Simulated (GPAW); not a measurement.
# STM contrast on CO/Pd(100), part 2 of 2

What would a tunnelling microscope show on CO/Pd(100)?

GPAW 26.7.0; GPAW, PAW setups; slab in vacuum, relaxation (the session's first sound run).

So far. Step 2 (Relaxing the atoms): The relaxation lowered the energy of the cell by 0.421 eV (energies extrapolated to zero smearing; the optimiser's log prints free energies). The largest force left on a free atom is 0.027 eV/Å.

### 3. The slab's potential

The work function is the vacuum plateau of the electrostatic potential less the Fermi level; a dipole layer lets the two faces have plateaus of their own.

This step: GPAW, PAW setups; slab in vacuum (GPAW 26.7.0).

run.py reads:

```python
import json
import numpy as np
from ase import Atoms
from ase.dft.stm import STM
from gpaw import GPAW, PW

slab = Atoms(
    ['Pd', 'Pd', 'Pd', 'Pd', 'C', 'O'],
    positions=[
        [1.37532, 1.37532, 8.00000],
        [0.00000, 0.00000, 9.94500],
        [1.37532, 1.37532, 11.95170],
        [0.00000, -0.00000, 14.10597],
        [1.37532, 1.37532, 15.29113],
        [1.37532, 1.37532, 16.46306]],
    cell=[[2.75065, 0.0, 0.0], [0.0, 2.75065, 0.0], [0.0, 0.0, 23.91123]],
    pbc=[True, True, False])

slab.calc = GPAW(mode=PW(500), xc='PBE', kpts={'size': (11, 11, 1), 'gamma': True},
                 occupations={'name': 'fermi-dirac', 'width': 0.1}, nbands='160%',
                 convergence={'density': 1e-05}, maxiter=200,
                 poissonsolver={'dipolelayer': 'xy'},
                 symmetry={'tolerance': 1e-3}, txt='slab.txt')
result = {}
energy = slab.get_potential_energy()
fermi = slab.calc.get_fermi_level()
v = slab.calc.get_electrostatic_potential().mean((0, 1)) - fermi
n = slab.calc.get_pseudo_density().mean((0, 1))
L = slab.cell[2, 2]
z = np.arange(len(v)) * L / len(v)
low, high = slab.positions[:, 2].min(), slab.positions[:, 2].max()
below, above = np.interp([low - 5.8, high + 5.8], z, v)
slopes = [np.interp(x, z, np.gradient(v, z)) for x in (low - 5.8, high + 5.8)]
eps = np.array([[slab.calc.get_eigenvalues(k, s) for k in range(len(slab.calc.get_ibz_k_points()))]
                for s in range(slab.calc.get_number_of_spins())]) - fermi
top, bottom = eps[eps < 0].max(), eps[eps > 0].min()
dipole = slab.get_dipole_moment()[2]
print(f'energy {energy:.4f} eV, Fermi level {fermi:.4f} eV, dipole {dipole:.5f} e A')
print(f'potential 5.8 A off the faces, from the Fermi level: lower {below:.4f} eV, upper {above:.4f} eV')
print(f'slope of the potential there: lower {slopes[0]:.5f}, upper {slopes[1]:.5f} eV/A')
print(f'nearest levels on the mesh: {top:.4f} and {bottom:.4f} eV')
print('magnetic moment', round(slab.get_magnetic_moment(), 3))
result.update(energy=energy, fermi=fermi, dipole=dipole, below=below, above=above, slopes=slopes, edges=[top, bottom],
              z=z.tolist(), v=v.tolist(), n=n.tolist(), positions=slab.positions.tolist(),
              forces=slab.get_forces(apply_constraint=False).tolist(), moments=slab.get_magnetic_moments().tolist())

# Images need the states of the whole zone, up to time reversal
slab.calc = slab.calc.fixed_density(symmetry={'point_group': False}, txt='states.txt', nbands='280%',
                                    convergence={'bands': 'CBM+2.3'})
stm = STM(slab)
result['stm'] = []
for bias in [-1.5, 2.0]:
    height = high + 4.0
    current = stm.get_averaged_current(bias, height)
    x, y, h = stm.scan(bias, current)
    i, f = divmod(height / L * stm.ldos.shape[2], 1)
    I = abs((1 - f) * stm.ldos[:, :, int(i)] + f * stm.ldos[:, :, int(i) + 1])
    print(f'bias {bias} V: mean current at 4.0 A {current:.4e}, corrugation {np.ptp(h):.4f} A')
    result['stm'].append(dict(bias=bias, current=current, h=(h - high).tolist(), I=I.tolist()))
json.dump(result, open('result.json', 'w'))
```

Launch:

```sh
OMP_NUM_THREADS=1 OPENBLAS_NUM_THREADS=1 python run.py
```

What it wrote:

```text
energy -29.4811 eV, Fermi level 0.3495 eV, dipole -0.05776 e A
potential 5.8 A off the faces, from the Fermi level: lower 5.0734 eV, upper 6.4606 eV
slope of the potential there: lower 0.00002, upper -0.00002 eV/A
nearest levels on the mesh: -0.0083 and 0.0209 eV
magnetic moment 0.0
bias -1.5 V: mean current at 4.0 A 2.1645e-08, corrugation 0.5959 A
bias 2.0 V: mean current at 4.0 A 2.7576e-07, corrugation 0.3309 A
```

Run time: 16 min. Hardware: 1 thread of Arm Neoverse V1, shared host; peak memory 0.9 GiB.

This step gave:

```
dipole along the normal                    : -0.05776 e·Å
levels nearest the Fermi level on the mesh : -0.008317, 0.02092 eV from the Fermi level
lower work function                        : 5.073 eV
corrugation -1.5                           : 0.5959 Å
corrugation 2                              : 0.3309 Å
```

The electrostatic potential energy of an electron (without an applied field's), less the Fermi level, planar mean by z:

z (Å), electrostatic potential energy of an electron (without an applied field's), less the Fermi level, planar mean (eV) and a bar from the least value:
```
      0.0        5.8 #############################
      0.5        5.1 ############################
      1.0        5.1 ############################
      1.5        5.1 ############################
      2.0        5.1 ############################
      2.5        5.1 ############################
      3.0        5.1 ############################
      3.5        5.1 ############################
      4.0        5.1 ############################
      4.5        5.1 ############################
      5.0        5.1 ############################
      5.5        5.0 ############################
      6.0        4.9 ############################
      6.5        4.2 ###########################
      7.0        1.8 #########################
      7.5       -7.7 ##############
      8.0      -19.1 #
      8.5       -7.9 ##############
      9.0       -1.1 #####################
      9.5       -9.8 ###########
     10.0      -19.1 #
     10.5       -6.6 ###############
     11.0       -0.7 ######################
     11.5       -9.4 ############
     12.0      -19.1 #
     12.5       -6.7 ###############
     13.0        0.1 #######################
     13.5       -5.8 ################
     14.0      -19.9 
     14.5      -13.7 #######
     15.0       -9.5 ############
     15.5       -8.7 #############
     16.0       -1.5 #####################
     16.5       -8.4 #############
     17.0        3.3 ##########################
     17.5        6.1 ##############################
     18.0        6.4 ##############################
     18.5        6.5 ##############################
     19.0        6.5 ##############################
     19.5        6.5 ##############################
     20.0        6.5 ##############################
     20.5        6.5 ##############################
     21.0        6.5 ##############################
     21.5        6.5 ##############################
     22.0        6.5 ##############################
     22.5        6.5 ##############################
     23.0        6.5 ##############################
     23.5        6.4 ##############################
```

The pseudo valence density, planar mean oscillates, so the rows of the table below give means over windows of 2.1 Å about each position, cut where the curve ends. Its maxima inside the range that stand out by 2 % of the span (Å: e/Å³): 8.0: 2.39, 9.9: 2.41, 11.9: 2.30, 14.2: 2.39, 16.5: 0.887. Its minima: 9.0: 0.353, 10.9: 0.323, 13.0: 0.262, 15.5: 0.434.

Pseudo valence density, planar mean against z; means over each step:

z (Å), pseudo valence density, planar mean (e/Å³) and a bar:
```
     3.15       0.00 
     5.25       0.00 
     7.35       0.85 ########################
     9.45       1.07 ##############################
    11.55       1.03 #############################
    13.65       1.02 #############################
    15.75       0.61 #################
    17.85       0.08 ##
    19.95       0.00
```

Tip height over the top atom over a1 and a2. Sample bias -1.5 V, constant current at the mean current 4.0 Å over the top atom.

Ten even steps from '0' (3.85 Å) to '9' (4.45 Å):
```
124323344332342
344332366323344
133111066011133
123101111110132
232116111161123
233011111111033
446611144111664
446611144111664
233011111111033
232116111161123
123101111110132
133111066011133
344332366323344
124323344332342
913112244221131
```
Columns: a1 from 0 to 0.933; rows upwards: a2 from 0 to 0.933.

Local density of states summed over the bias window over a1 and a2. Sample bias -1.5 V, constant height 4.0 Å over the top atom.

Values in units of 1e-8 arbitrary, 15 rows by 15 columns:
```
1.7 2.0 2.9 2.5 2.2 2.6 2.6 2.7 2.7 2.6 2.6 2.2 2.5 2.9 2.0
2.4 2.9 2.9 2.6 2.3 2.1 2.3 2.0 2.0 2.3 2.1 2.3 2.6 2.9 2.9
1.9 2.5 2.6 1.9 1.9 1.9 2.0 1.7 1.7 2.0 1.9 1.9 1.9 2.6 2.5
2.0 2.2 2.3 1.9 1.9 1.9 1.8 1.7 1.7 1.8 1.9 1.9 1.9 2.3 2.2
2.3 2.6 2.1 1.9 1.9 1.6 2.0 1.8 1.8 2.0 1.6 1.9 1.9 2.1 2.6
2.2 2.6 2.3 2.0 1.8 2.0 2.1 1.9 1.9 2.1 2.0 1.8 2.0 2.3 2.6
3.1 2.7 2.0 1.7 1.7 1.8 1.9 2.6 2.6 1.9 1.8 1.7 1.7 2.0 2.7
3.1 2.7 2.0 1.7 1.7 1.8 1.9 2.6 2.6 1.9 1.8 1.7 1.7 2.0 2.7
2.2 2.6 2.3 2.0 1.8 2.0 2.1 1.9 1.9 2.1 2.0 1.8 2.0 2.3 2.6
2.3 2.6 2.1 1.9 1.9 1.6 2.0 1.8 1.8 2.0 1.6 1.9 1.9 2.1 2.6
2.0 2.2 2.3 1.9 1.9 1.9 1.8 1.7 1.7 1.8 1.9 1.9 1.9 2.3 2.2
1.9 2.5 2.6 1.9 1.9 1.9 2.0 1.7 1.7 2.0 1.9 1.9 1.9 2.6 2.5
2.4 2.9 2.9 2.6 2.3 2.1 2.3 2.0 2.0 2.3 2.1 2.3 2.6 2.9 2.9
1.7 2.0 2.9 2.5 2.2 2.6 2.6 2.7 2.7 2.6 2.6 2.2 2.5 2.9 2.0
2.4 1.7 2.4 1.9 2.0 2.3 2.2 3.1 3.1 2.2 2.3 2.0 1.9 2.4 1.7
```
Columns: a1 from 0 to 0.933; rows upwards: a2 from 0 to 0.933.

Tip height over the top atom over a1 and a2. Sample bias 2 V, constant current at the mean current 4.0 Å over the top atom.

Ten even steps from '_' (3.79 Å) to '@' (4.12 Å):
```
****%%%%%%@@%%****%%@@%%%%%%**
**%%@@%%##%%**====**%%##%%@@%%
##%%%%++==++++++++++++==++%%%%
%%%%##====--==++++==--====##%%
@@@@%%++--..__====__..--++%%@@
%%%%**++==____----____==++**%%
##**==++++==--====--==++++==**
##**==++++==--====--==++++==**
%%%%**++==____----____==++**%%
@@@@%%++--..__====__..--++%%@@
%%%%##====--==++++==--====##%%
##%%%%++==++++++++++++==++%%%%
**%%@@%%##%%**====**%%##%%@@%%
****%%%%%%@@%%****%%@@%%%%%%**
******##%%@@%%####%%@@%%##****
```
Columns: a1 from 0 to 0.933; rows upwards: a2 from 0 to 0.933.

Local density of states summed over the bias window over a1 and a2. Sample bias 2 V, constant height 4.0 Å over the top atom.

Values in units of 1e-7 arbitrary, 15 rows by 15 columns:
```
2.7 2.9 3.3 3.3 3.6 3.9 3.4 2.7 2.7 3.4 3.9 3.6 3.3 3.3 2.9
2.9 3.3 3.6 3.3 3.1 3.2 2.8 2.2 2.2 2.8 3.2 3.1 3.3 3.6 3.3
3.1 3.3 3.3 2.5 2.3 2.5 2.6 2.3 2.3 2.6 2.5 2.3 2.5 3.3 3.3
3.6 3.6 3.1 2.3 1.9 1.9 2.2 2.5 2.5 2.2 1.9 1.9 2.3 3.1 3.6
4.1 3.9 3.2 2.5 1.9 1.6 1.9 2.3 2.3 1.9 1.6 1.9 2.5 3.2 3.9
3.6 3.4 2.8 2.6 2.2 1.9 1.9 2.2 2.2 1.9 1.9 2.2 2.6 2.8 3.4
3.0 2.7 2.2 2.3 2.5 2.3 2.2 2.3 2.3 2.2 2.3 2.5 2.3 2.2 2.7
3.0 2.7 2.2 2.3 2.5 2.3 2.2 2.3 2.3 2.2 2.3 2.5 2.3 2.2 2.7
3.6 3.4 2.8 2.6 2.2 1.9 1.9 2.2 2.2 1.9 1.9 2.2 2.6 2.8 3.4
4.1 3.9 3.2 2.5 1.9 1.6 1.9 2.3 2.3 1.9 1.6 1.9 2.5 3.2 3.9
3.6 3.6 3.1 2.3 1.9 1.9 2.2 2.5 2.5 2.2 1.9 1.9 2.3 3.1 3.6
3.1 3.3 3.3 2.5 2.3 2.5 2.6 2.3 2.3 2.6 2.5 2.3 2.5 3.3 3.3
2.9 3.3 3.6 3.3 3.1 3.2 2.8 2.2 2.2 2.8 3.2 3.1 3.3 3.6 3.3
2.7 2.9 3.3 3.3 3.6 3.9 3.4 2.7 2.7 3.4 3.9 3.6 3.3 3.3 2.9
2.8 2.7 2.9 3.1 3.6 4.1 3.6 3.0 3.0 3.6 4.1 3.6 3.1 2.9 2.7
```
Columns: a1 from 0 to 0.933; rows upwards: a2 from 0 to 0.933.

Force by atom:

```
atom  x (eV/Å)  y (eV/Å)  z (eV/Å)   size
 Pd1     0.000     0.000    -0.189  0.189
 Pd2     0.000     0.000     0.166  0.166
 Pd3     0.000     0.000    -0.016  0.016
 Pd4     0.000     0.000     0.026  0.026
  C5     0.000     0.000    -0.019  0.019
  O6     0.000     0.000     0.003  0.003
```

The potential is flat to 2.1e-5 eV/Å where it is read, so the vacuum is wide enough.

### 4. Outcome

```yaml
work_function_upper_and_lower_face: 6.461 and 5.073 eV
dipole_along_the_normal: -0.0578 e Å
corrugation_at_minus_1p5_v: 0.596 Å as printed, 0.13 Å or less without short-wave noise
corrugation_at_2_v: 0.331 Å as printed, 0.22 Å or less without short-wave noise
```

**Reading.** At -1.5 V and 2 V GPAW's map carries short-wave noise, which can't be real at this height: without waves under 1.5 Å it spans 0.13 Å against 0.60 Å printed and 0.22 Å against 0.33 Å printed. The reading below uses the filtered value, which may still be too high. The corrugation at constant current is largest at 2 V, where the tip height varies by 0.22 Å over the cell. Negative sample bias images filled states, positive bias empty ones. The two faces differ by 1.4 eV, the step that the slab's dipole makes (e p/(ε0 A) gives 1.4 eV), so the dipole layer is needed. The images are of Tersoff-Hamann type: an s-wave tip, no tip-sample forces, heights closer than in a microscope. The cell of 7.57 Å² holds one CO, started on one chosen site; other sites and coverages weren't tried. The in-plane lattice was kept as typed, which isn't the functional's own and leaves some strain; spin-orbit coupling and temperature are left out.

[Logs are printed without paths, hosts, clocks, repeated set-up lines and the standing remarks that a program may print on its own settings, such as how far it seeks lower states.]

[Hosts, paths, dates, database ids (printed as entryN), source tags and the programs' standing remarks are cut or masked in the printed files.]
